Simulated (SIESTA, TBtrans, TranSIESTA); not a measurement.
# Transport through 1 layer of Au in Nb(100), on the host's in-plane sites, first of a series, part 2 of 4

How does the conductance change along a series of junctions, the first being 1 layer of Au in Nb(100), on the host's in-plane sites? The current runs along the third cell vector; the first and last atoms are layers of the leads.

SIESTA 5.4.2, TranSIESTA 5.4.2 and TBtrans 5.4.2; PBE, numerical atomic orbitals (DZP), PseudoDojo norm-conserving files converted to PSML; Green functions with half-infinite leads (the session's first sound run).

So far. Step 2 (The electrode): SIESTA lists orbital radii in bohr. The longest on the lead's atoms, 7.97 bohr, is 4.22 Å, so two such orbitals overlap up to 8.43 Å; the nearest atoms of layers two apart are 8.63 Å apart. The projectors of the pseudopotentials let the Hamiltonian reach a little farther than the overlap. Step 3 (Self-consistent junction, 0 V, 14 atoms, case layers 1): The open region is not held to a fixed charge; it ends 0.0043 electron under neutrality, which is small.

## (4) Transmission at zero bias, 14 atoms, case layers 1

This step: PBE, numerical atomic orbitals (DZP), PseudoDojo norm-conserving files converted to PSML; open system by non-equilibrium Green functions (TBtrans 5.4.2).

With the Hamiltonian fixed, the transmission follows on an energy grid along the real axis; no further self-consistency is needed.

Input file TBT.fdf:

```
TS.Voltage 0 eV
%block TBT.k
  16 0 0 0.0
  0 16 0 0.0
  0 0 1 0.0
%endblock TBT.k
%block TBT.Contour.line
  from -1.02 eV to 1.02 eV
  delta 0.04 eV
  method mid-rule
%endblock TBT.Contour.line
TBT.T.Bulk true
TBT.DOS.Gf true
TBT.T.Eig 0
TBT.Elecs.Eta 0.0001 eV
%include DEV.fdf
```

Run with:

```sh
OMP_NUM_THREADS=1 mpirun -n 4 tbtrans TBT.fdf > s0.tbt0.out
```

The program printed:

```text
[set-up: chosen lines alone; mixer, timer, moment and ruler lines and repeats of a warning are left out throughout]
                           *  WELCOME TO TBtrans  *
reinit: Reading from file TBT.fdf
reinit: System Label: DEV
tbt: Number of transport k-points = 130
tbt: Electronic temperature (reference)             =  300.0000 K
tbt: No applied bias
tbt:           >> Electrodes <<
tbt: >> Left
tbt:   Chemical shift                               =    0.000000 eV
tbt:   Electronic temperature                       =  300.000000 K
tbt:   Electrode self-energy imaginary Eta          =  0.1000E-03 eV
tbt: >> Right
tbt:   Chemical shift                               =    0.000000 eV
tbt:   Electronic temperature                       =  300.000000 K
tbt:   Electrode self-energy imaginary Eta          =  0.1000E-03 eV
ts:              >> TBtrans contour <<
 Left principal cell is perfect!
 Right principal cell is perfect!
Region (6): [A]-device
  [ 5 -- 10 ]
  [ 1 -- 4 ]
  [ 5 -- 8 ]
  [ 11 -- 14 ]
  [ 7 -- 10 ]
Region (3): [TRI] device region
tbt: [memory] sum of electrode and sparse: 8.199 MB
tbt: Estimated file size of DEV.TBT.nc: 6.812 MB
[...]
Currents (ensure entire Fermi function window):
Left -> Right, V [V] / I [A]:  0.00000     V /  0.00000     A
Left -> Right, V [V] / P [W]:  0.00000     V /  0.00000     W
```

The job ended after 88 s (4 MPI ranks of Arm Neoverse V1, shared host; peak memory 0.19 GiB).

Numbers from this step:

```yaml
transmission_at_the_fermi_level: 1.224
open_channels_of_the_lead: 2.680
conductance: 1.227 G₀
conductance_per_area: 8.63e14 S/m²
```

One spin. Transmission against energy, zero at the Fermi level:

| energy (eV) | transmission |
| --- | --- |
| -1.000 | 0.587 |
| -0.960 | 0.627 |
| -0.880 | 0.640 |
| -0.840 | 0.615 |
| -0.800 | 0.624 |
| -0.720 | 0.624 |
| -0.680 | 0.621 |
| -0.640 | 0.679 |
| -0.560 | 0.747 |
| -0.520 | 0.775 |
| -0.440 | 0.928 |
| -0.400 | 0.981 |
| -0.360 | 1.00 |
| -0.280 | 1.14 |
| -0.240 | 1.22 |
| -0.200 | 1.25 |
| -0.120 | 1.29 |
| -0.080 | 1.26 |
| -0.040 | 1.26 |
| 0.000 | 1.22 |
| 0.040 | 1.20 |
| 0.080 | 1.18 |
| 0.120 | 1.16 |
| 0.200 | 1.05 |
| 0.240 | 0.980 |
| 0.280 | 0.906 |
| 0.360 | 0.746 |
| 0.400 | 0.713 |
| 0.440 | 0.666 |
| 0.520 | 0.623 |
| 0.560 | 0.555 |
| 0.640 | 0.530 |
| 0.680 | 0.568 |
| 0.720 | 0.527 |
| 0.800 | 0.532 |
| 0.840 | 0.504 |
| 0.880 | 0.502 |
| 0.960 | 0.493 |
| 1.000 | 0.456 |

At the mean Fermi level; k in fractions of b1, b2. Transmission by k, the first 40 of 130 rows:

| k1 | k2 | weight | t |
| --- | --- | --- | --- |
| -0.4375 | 0 | 0.007812 | 2.577 |
| -0.375 | 0 | 0.007812 | 2.51 |
| -0.3125 | 0 | 0.007812 | 2.536 |
| -0.25 | 0 | 0.007812 | 1.836 |
| -0.1875 | 0 | 0.007812 | 1.113 |
| -0.125 | 0 | 0.007812 | 0.9089 |
| -0.0625 | 0 | 0.007812 | 0.154 |
| 0 | 0 | 0.003906 | 0.1432 |
| 0.5 | 0 | 0.003906 | 2.608 |
| -0.4375 | 0.0625 | 0.007812 | 1.787 |
| -0.375 | 0.0625 | 0.007812 | 2.266 |
| -0.3125 | 0.0625 | 0.007812 | 2.282 |
| -0.25 | 0.0625 | 0.007812 | 1.255 |
| -0.1875 | 0.0625 | 0.007812 | 0.864 |
| -0.125 | 0.0625 | 0.007812 | 0.8896 |
| -0.0625 | 0.0625 | 0.007812 | 0.3463 |
| 0 | 0.0625 | 0.007812 | 0.154 |
| 0.0625 | 0.0625 | 0.007812 | 0.3463 |
| 0.125 | 0.0625 | 0.007812 | 0.8896 |
| 0.1875 | 0.0625 | 0.007812 | 0.864 |
| 0.25 | 0.0625 | 0.007812 | 1.255 |
| 0.3125 | 0.0625 | 0.007812 | 2.282 |
| 0.375 | 0.0625 | 0.007812 | 2.266 |
| 0.4375 | 0.0625 | 0.007812 | 1.787 |
| 0.5 | 0.0625 | 0.007812 | 1.663 |
| -0.4375 | 0.125 | 0.007812 | 1.418 |
| -0.375 | 0.125 | 0.007812 | 2.009 |
| -0.3125 | 0.125 | 0.007812 | 1.568 |
| -0.25 | 0.125 | 0.007812 | 0.7527 |
| -0.1875 | 0.125 | 0.007812 | 0.9542 |
| -0.125 | 0.125 | 0.007812 | 0.752 |
| -0.0625 | 0.125 | 0.007812 | 0.8896 |
| 0 | 0.125 | 0.007812 | 0.9089 |
| 0.0625 | 0.125 | 0.007812 | 0.8896 |
| 0.125 | 0.125 | 0.007812 | 0.752 |
| 0.1875 | 0.125 | 0.007812 | 0.9542 |
| 0.25 | 0.125 | 0.007812 | 0.7527 |
| 0.3125 | 0.125 | 0.007812 | 1.568 |
| 0.375 | 0.125 | 0.007812 | 2.009 |
| 0.4375 | 0.125 | 0.007812 | 1.418 |

Mulliken DOS an atom, one spin over height of the atomic layer and energy from the Fermi level.

Ten even steps from '0' (0.078 states/eV) to '9' (0.814 states/eV), each cell a mean:
```
140412
250522
250521
250521
250521
361632
371732
482844
482844
492955
592955
592966
692967
793989
672778
672777
772778
661677
651577
550566
771797
881887
```
Columns: height of the atomic layer (Å) from 7.47 to 15.8; rows upwards: energy from the Fermi level (eV) from -1 to 1.

One spin. Open channels of the lead against energy, zero at the Fermi level:

| energy (eV) | open channels of the lead |
| --- | --- |
| -1.000 | 1.92 |
| -0.920 | 1.89 |
| -0.880 | 1.89 |
| -0.800 | 1.89 |
| -0.720 | 1.92 |
| -0.640 | 1.95 |
| -0.600 | 1.95 |
| -0.520 | 2.08 |
| -0.440 | 2.35 |
| -0.360 | 2.73 |
| -0.320 | 2.82 |
| -0.240 | 3.35 |
| -0.160 | 3.24 |
| -0.120 | 3.00 |
| -0.040 | 2.98 |
| 0.000 | 2.68 |
| 0.040 | 2.67 |
| 0.120 | 2.45 |
| 0.160 | 2.29 |
| 0.240 | 2.09 |
| 0.320 | 1.89 |
| 0.360 | 1.74 |
| 0.440 | 1.69 |
| 0.520 | 1.60 |
| 0.600 | 1.44 |
| 0.640 | 1.35 |
| 0.720 | 1.37 |
| 0.800 | 1.37 |
| 0.880 | 1.35 |
| 0.920 | 1.41 |
| 1.000 | 1.34 |

One spin; device region. Density of states, device against energy, zero at the Fermi level; read off at these points:

energy (eV), density of states, device (states/eV) and a bar from the least value:
```
   -1.000       4.36 #############################
   -0.920       3.22 ##################
   -0.880       4.46 ##############################
   -0.800       2.65 ############
   -0.720       3.05 ################
   -0.640       3.36 ###################
   -0.600       3.09 ################
   -0.520       3.66 ######################
   -0.440       3.44 ####################
   -0.360       3.15 #################
   -0.320       3.35 ###################
   -0.280       4.37 #############################
   -0.240       4.04 ##########################
   -0.160       3.59 #####################
   -0.120       3.52 #####################
   -0.080       3.84 ########################
   -0.040       3.28 ##################
    0.000       3.26 ##################
    0.040       3.31 ##################
    0.120       3.44 ####################
    0.160       2.98 ###############
    0.240       2.94 ###############
    0.320       2.90 ##############
    0.360       2.53 ###########
    0.440       2.11 ######
    0.520       2.16 #######
    0.600       1.81 ###
    0.640       1.61 #
    0.720       1.61 #
    0.800       1.72 ###
    0.880       1.65 ##
    0.920       2.04 ######
    1.000       1.47
```

The conductance is 1.23 G0. By hand: With G0 = 2e²/h = 77.48 µS, G = 1.23 × 77.48 µS = 95.1 µS, a resistance of 10.5 kΩ a cell. Per area that is a resistance of 0.00116 Ω µm², or 0.644 fΩ m² once the contact resistance of the lead's 2.759 channels (thermal mean) is taken off.

## (5) The junction at zero bias, 14 atoms, case layers 2

This step: PBE, numerical atomic orbitals (DZP), PseudoDojo norm-conserving files converted to PSML; open system by non-equilibrium Green functions (TranSIESTA 5.4.2).

System of this step: 2 layers of Au in Nb(100), on the host's in-plane sites. The cell holds 14 atoms: 12 Nb and 2 Au. Cell: a = 3.320 Å, b = 3.320 Å, c = 23.209 Å, α = 90.0°, β = 90.0°, γ = 90.0°. Regions: left electrode layer, 4 atoms (4 Nb); scattering region, 6 atoms (4 Nb and 2 Au); right electrode layer, 4 atoms (4 Nb). The structure's axis is c.

Changed here: layers 2.

Input file DEV.fdf:

```
SystemLabel DEV
NumberOfAtoms 14
NumberOfSpecies 2
%block ChemicalSpeciesLabel
  1 41 Nb
  2 79 Au
%endblock ChemicalSpeciesLabel
LatticeConstant 1.0 Ang
%block LatticeVectors
  3.320000 0.000000 0.000000
  0.000000 3.320000 0.000000
  0.000000 0.000000 23.209289
%endblock LatticeVectors
AtomicCoordinatesFormat Ang
%block AtomicCoordinatesAndAtomicSpecies
  0.000000 0.000000 0.830000 1
  1.660000 1.660000 2.490000 1
  0.000000 0.000000 4.150000 1
  1.660000 1.660000 5.810000 1
  0.000000 0.000000 7.470000 1
  1.660000 1.660000 9.130000 1
  0.000000 0.000000 10.782322 2
  1.660000 1.660000 12.426967 2
  0.000000 0.000000 14.079289 1
  1.660000 1.660000 15.739289 1
  0.000000 0.000000 17.399289 1
  1.660000 1.660000 19.059289 1
  0.000000 0.000000 20.719289 1
  1.660000 1.660000 22.379289 1
%endblock AtomicCoordinatesAndAtomicSpecies
XC.Functional GGA
XC.Authors PBE
PAO.BasisSize DZP
PAO.EnergyShift 0.01 Ry
PAO.SplitNorm 0.15
Mesh.Cutoff 300 Ry
ElectronicTemperature 300 K
Spin non-polarized
MaxSCFIterations 200
SCF.MustConverge true
SCF.DM.Tolerance 0.002
SCF.H.Tolerance 0.03 eV
TS.SCF.DM.Tolerance 0.0001
TS.SCF.H.Tolerance 2.205e-04 Ry
SCF.Mixer.Method Pulay
SCF.Mixer.Weight 0.05
SCF.Mixer.History 10
WriteMullikenPop 1
%block kgrid.MonkhorstPack
  8 0 0 0.0
  0 8 0 0.0
  0 0 2 0.0
%endblock kgrid.MonkhorstPack
%block TS.Elecs
  Left
  Right
%endblock TS.Elecs
%block TS.Elec.Left
  HS ELEC.TSHS
  DM-init bulk
  chemical-potential Left
  semi-inf-direction -A3
  electrode-position 1
  bulk true
  Eta 0.0001 eV
  Out-of-core true
  tbt.Out-of-core false
%endblock TS.Elec.Left
%block TS.Elec.Right
  HS ELEC.TSHS
  DM-init bulk
  chemical-potential Right
  semi-inf-direction +A3
  electrode-position end -1
  bulk true
  Eta 0.0001 eV
  Out-of-core true
  tbt.Out-of-core false
%endblock TS.Elec.Right
%block TS.ChemPots
  Left
  Right
%endblock TS.ChemPots
%block TS.ChemPot.Left
  mu V/2
  contour.eq
    begin
      C-Left
      T-Left
    end
%endblock TS.ChemPot.Left
%block TS.Contour.C-Left
  part circle
  from -130.0 eV + V/2 to -10 kT + V/2
  points 40
  method g-legendre
%endblock TS.Contour.C-Left
%block TS.Contour.T-Left
  part tail
  from prev to inf
  points 10
  method g-fermi
%endblock TS.Contour.T-Left
%block TS.ChemPot.Right
  mu -V/2
  contour.eq
    begin
      C-Right
      T-Right
    end
%endblock TS.ChemPot.Right
%block TS.Contour.C-Right
  part circle
  from -130.0 eV - V/2 to -10 kT - V/2
  points 40
  method g-legendre
%endblock TS.Contour.C-Right
%block TS.Contour.T-Right
  part tail
  from prev to inf
  points 10
  method g-fermi
%endblock TS.Contour.T-Right
TS.Elecs.Neglect.Principal true
TS.Contours.Eq.Pole 2.5 eV
%block TS.Contours.nEq
  neq
%endblock TS.Contours.nEq
%block TS.Contour.nEq.neq
  part line
  from -|V|/2 - 5 kT to |V|/2 + 5 kT
  delta 0.02 eV
  method mid-rule
%endblock TS.Contour.nEq.neq
Diag.ParallelOverK true
SaveElectrostaticPotential true
DM.UseSaveDM true
SolutionMethod transiesta
TS.Voltage 0 eV
TS.SCF.dQ.Converge false
TS.Contours.nEq.Eta 0.005 eV
```

Run with:

```sh
OMP_NUM_THREADS=1 mpirun -n 4 siesta DEV.fdf > s1.scf0.out
```

The program printed:

```text
[...]
initatomlists: Number of atoms, orbitals, and projectors:     14   266   266
siesta: k-grid: Number of k-points = 77
ts: Voltage                                         =    0.0000 Volts
Attempting to read DM, EDM from TSDE file... Failed...
Attempting to read DM from file... Failed...
InitMesh: MESH = 36 x 36 x 250 = 324000
[...]
iscf     Eharris(eV)        E_KS(eV)     FreeEng(eV)     dDmax    Ef(eV) dHmax(eV)
[...]
ts-scf:   29   -33980.848011   -33980.850662   -33980.850662  0.000970 -4.360236  0.010477
[...]
ts-scf:   31   -33980.822270   -33980.839024   -33980.839024  0.000695 -4.360236  0.004613
ts-q:    88.263    50.250     1.741    50.250     1.741 -0.490E-02
ts-scf:   32   -33980.842697   -33980.840830   -33980.840830  0.000069 -4.360236  0.002326
[...]
SCF Convergence by DM+H criterion
max |DM_out - DM_in|         :     0.0000693039
max |H_out - H_in|      (eV) :     0.0023261355
     Q(TS) - Q(dev)          :    -0.0048972474
SCF cycle converged after 32 iterations
Total charge                  [Q]  :    193.99510
Excess charge                [dQ]  : -4.89725E-03
siesta:         Total =  -28393.345172
siesta:         Fermi =      -4.360236
Job completed
```

The job ended after 4.1 min (4 MPI ranks; peak memory 1 GiB).

The open region is not held to a fixed charge; it ends 0.0049 electron under neutrality, which is small.

## (6) T(E) at 0 V, 14 atoms, case layers 2

This step: PBE, numerical atomic orbitals (DZP), PseudoDojo norm-conserving files converted to PSML; open system by non-equilibrium Green functions (TBtrans 5.4.2).

TBT.fdf is that of step 4.

Run with:

```sh
OMP_NUM_THREADS=1 mpirun -n 4 tbtrans TBT.fdf > s1.tbt0.out
```

The program printed:

```text
[set-up: chosen lines alone; mixer, timer, moment and ruler lines and repeats of a warning are left out throughout]
                           *  WELCOME TO TBtrans  *
reinit: Reading from file TBT.fdf
reinit: System Label: DEV
tbt: Number of transport k-points = 130
tbt: Electronic temperature (reference)             =  300.0000 K
tbt: No applied bias
tbt:           >> Electrodes <<
tbt: >> Left
tbt:   Chemical shift                               =    0.000000 eV
tbt:   Electronic temperature                       =  300.000000 K
[...]
tbt:   Chemical shift                               =    0.000000 eV
tbt:   Electronic temperature                       =  300.000000 K
tbt:   Electrode self-energy imaginary Eta          =  0.1000E-03 eV
ts:              >> TBtrans contour <<
 Left principal cell is perfect!
 Right principal cell is perfect!
Region (6): [A]-device
  [ 5 -- 10 ]
  [ 1 -- 4 ]
  [ 5 -- 8 ]
  [ 11 -- 14 ]
  [ 7 -- 10 ]
Region (3): [TRI] device region
tbt: [memory] sum of electrode and sparse: 7.950 MB
tbt: Estimated file size of DEV.TBT.nc: 6.812 MB
[...]
Currents (ensure entire Fermi function window):
Left -> Right, V [V] / I [A]:  0.00000     V /  0.00000     A
Left -> Right, V [V] / P [W]:  0.00000     V /  0.00000     W
```

Run time: 88 s. Hardware: 4 MPI ranks; peak memory 0.19 GiB.

One spin. The transmission by energy, zero at the Fermi level:

| energy (eV) | transmission |
| --- | --- |
| -1.000 | 0.523 |
| -0.920 | 0.501 |
| -0.880 | 0.482 |
| -0.800 | 0.510 |
| -0.720 | 0.546 |
| -0.640 | 0.659 |
| -0.600 | 0.585 |
| -0.520 | 0.553 |
| -0.440 | 0.680 |
| -0.360 | 0.773 |
| -0.320 | 0.787 |
| -0.240 | 1.01 |
| -0.160 | 1.06 |
| -0.120 | 1.02 |
| -0.040 | 0.979 |
| 0.000 | 0.955 |
| 0.040 | 0.959 |
| 0.120 | 0.908 |
| 0.160 | 0.883 |
| 0.240 | 0.738 |
| 0.320 | 0.612 |
| 0.360 | 0.553 |
| 0.440 | 0.491 |
| 0.520 | 0.452 |
| 0.600 | 0.463 |
| 0.640 | 0.467 |
| 0.720 | 0.458 |
| 0.800 | 0.488 |
| 0.840 | 0.504 |
| 0.880 | 0.471 |
| 0.920 | 0.436 |
| 1.000 | 0.390 |

The conductance is 0.961 G0, 22 % under that of the case layers 1. Per area that is a resistance of 0.00148 Ω µm², or 0.964 fΩ m² once the contact resistance of the lead's 2.759 channels (thermal mean) is taken off.

## (7) Self-consistent junction, 0 V, 16 atoms, case layers 3

This step: PBE, numerical atomic orbitals (DZP), PseudoDojo norm-conserving files converted to PSML; open system by non-equilibrium Green functions (TranSIESTA 5.4.2).

System of this step: 3 layers of Au in Nb(100), on the host's in-plane sites. The cell holds 16 atoms: 13 Nb and 3 Au. Cell: a = 3.320 Å, b = 3.320 Å, c = 26.514 Å, α = 90.0°, β = 90.0°, γ = 90.0°. Regions: left electrode layer, 4 atoms (4 Nb); scattering region, 8 atoms (5 Nb and 3 Au); right electrode layer, 4 atoms (4 Nb). The structure's axis is c.

Changed here: layers 3.

DEV.fdf: that of step 5 with these lines changed.

```diff
@@ -1,3 +1,3 @@
 SystemLabel DEV
-NumberOfAtoms 14
+NumberOfAtoms 16
 NumberOfSpecies 2
@@ -11,3 +11,3 @@
   0.000000 3.320000 0.000000
-  0.000000 0.000000 23.209289
+  0.000000 0.000000 26.513933
 %endblock LatticeVectors
@@ -23,8 +23,10 @@
   1.660000 1.660000 12.426967 2
-  0.000000 0.000000 14.079289 1
-  1.660000 1.660000 15.739289 1
-  0.000000 0.000000 17.399289 1
-  1.660000 1.660000 19.059289 1
-  0.000000 0.000000 20.719289 1
-  1.660000 1.660000 22.379289 1
+  0.000000 0.000000 14.071611 2
+  1.660000 1.660000 15.723933 1
+  0.000000 0.000000 17.383933 1
+  1.660000 1.660000 19.043933 1
+  0.000000 0.000000 20.703933 1
+  1.660000 1.660000 22.363933 1
+  0.000000 0.000000 24.023933 1
+  1.660000 1.660000 25.683933 1
 %endblock AtomicCoordinatesAndAtomicSpecies
```

Run with:

```sh
OMP_NUM_THREADS=1 mpirun -n 4 siesta DEV.fdf > s2.scf0.out
```

The program printed:

```text
[...]
initatomlists: Number of atoms, orbitals, and projectors:     16   304   309
siesta: k-grid: Number of k-points = 77
ts: Voltage                                         =    0.0000 Volts
Attempting to read DM, EDM from TSDE file... Failed...
Attempting to read DM from file... Failed...
InitMesh: MESH = 36 x 36 x 288 = 373248
[...]
iscf     Eharris(eV)        E_KS(eV)     FreeEng(eV)     dDmax    Ef(eV) dHmax(eV)
[...]
ts-scf:   37   -39706.736853   -39706.738611   -39706.738611  0.000220 -4.369229  0.002388
[...]
ts-scf:   39   -39706.737258   -39706.737452   -39706.737452  0.000140 -4.369229  0.001413
ts-q:   120.300    50.250     1.737    50.250     1.707 -0.604E-02
ts-scf:   40   -39706.736484   -39706.736963   -39706.736963  0.000032 -4.369229  0.001158
[...]
SCF Convergence by DM+H criterion
max |DM_out - DM_in|         :     0.0000316416
max |H_out - H_in|      (eV) :     0.0011577429
     Q(TS) - Q(dev)          :    -0.0060350519
SCF cycle converged after 40 iterations
Total charge                  [Q]  :    225.99396
Excess charge                [dQ]  : -6.03505E-03
siesta:         Total =  -34119.241304
siesta:         Fermi =      -4.369229
Job completed
```

Run time: 6 min. Hardware: 4 MPI ranks; peak memory 1.1 GiB.

The open region is not held to a fixed charge; it ends 0.0060 electron under neutrality, which is small.

## (8) T(E) at 0 V, 16 atoms, case layers 3

This step: PBE, numerical atomic orbitals (DZP), PseudoDojo norm-conserving files converted to PSML; open system by non-equilibrium Green functions (TBtrans 5.4.2).

TBT.fdf is that of step 6.

Run with:

```sh
OMP_NUM_THREADS=1 mpirun -n 4 tbtrans TBT.fdf > s2.tbt0.out
```

The program printed:

```text
[set-up: chosen lines alone; mixer, timer, moment and ruler lines and repeats of a warning are left out throughout]
                           *  WELCOME TO TBtrans  *
reinit: Reading from file TBT.fdf
reinit: System Label: DEV
tbt: Number of transport k-points = 130
tbt: Electronic temperature (reference)             =  300.0000 K
tbt: No applied bias
tbt:           >> Electrodes <<
tbt: >> Left
tbt:   Chemical shift                               =    0.000000 eV
tbt:   Electronic temperature                       =  300.000000 K
[...]
tbt:   Chemical shift                               =    0.000000 eV
tbt:   Electronic temperature                       =  300.000000 K
tbt:   Electrode self-energy imaginary Eta          =  0.1000E-03 eV
ts:              >> TBtrans contour <<
 Left principal cell is perfect!
 Right principal cell is perfect!
Region (8): [A]-device
  [ 5 -- 12 ]
  [ 1 -- 4 ]
  [ 5 -- 8 ]
  [ 13 -- 16 ]
  [ 9 -- 12 ]
Region (3): [TRI] device region
tbt: [memory] sum of electrode and sparse: 8.650 MB
tbt: Estimated file size of DEV.TBT.nc: 7.773 MB
[...]
Currents (ensure entire Fermi function window):
Left -> Right, V [V] / I [A]:  0.00000     V /  0.00000     A
Left -> Right, V [V] / P [W]:  0.00000     V /  0.00000     W
```

Elapsed: 90 s, on 4 MPI ranks; peak memory 0.2 GiB.

One spin. The transmission by energy, zero at the Fermi level:

| energy (eV) | transmission |
| --- | --- |
| -1.000 | 0.381 |
| -0.920 | 0.385 |
| -0.880 | 0.392 |
| -0.800 | 0.396 |
| -0.720 | 0.499 |
| -0.640 | 0.528 |
| -0.600 | 0.501 |
| -0.520 | 0.462 |
| -0.440 | 0.491 |
| -0.360 | 0.608 |
| -0.320 | 0.632 |
| -0.240 | 0.774 |
| -0.160 | 0.837 |
| -0.120 | 0.831 |
| -0.040 | 0.836 |
| 0.000 | 0.833 |
| 0.040 | 0.884 |
| 0.120 | 0.822 |
| 0.160 | 0.804 |
| 0.240 | 0.827 |
| 0.320 | 0.782 |
| 0.360 | 0.682 |
| 0.440 | 0.584 |
| 0.520 | 0.523 |
| 0.600 | 0.478 |
| 0.640 | 0.456 |
| 0.720 | 0.401 |
| 0.800 | 0.341 |
| 0.880 | 0.341 |
| 0.920 | 0.309 |
| 1.000 | 0.251 |

The conductance is 0.847 G0, 31 % under that of the case layers 1. Per area that is a resistance of 0.00168 Ω µm², or 1.16 fΩ m² once the contact resistance of the lead's 2.759 channels (thermal mean) is taken off.

(Part 2 of 4 ends here.)

[Logs are printed without paths, hosts, clocks, repeated set-up lines and the standing remarks that a program may print on its own settings, such as how far it seeks lower states.]

[Hosts, paths, dates, database ids (printed as entryN), source tags and the programs' standing remarks are cut or masked in the printed files.]

[The hand estimate by Mott's formula is printed only where it lies within 25 % of the full integral.]
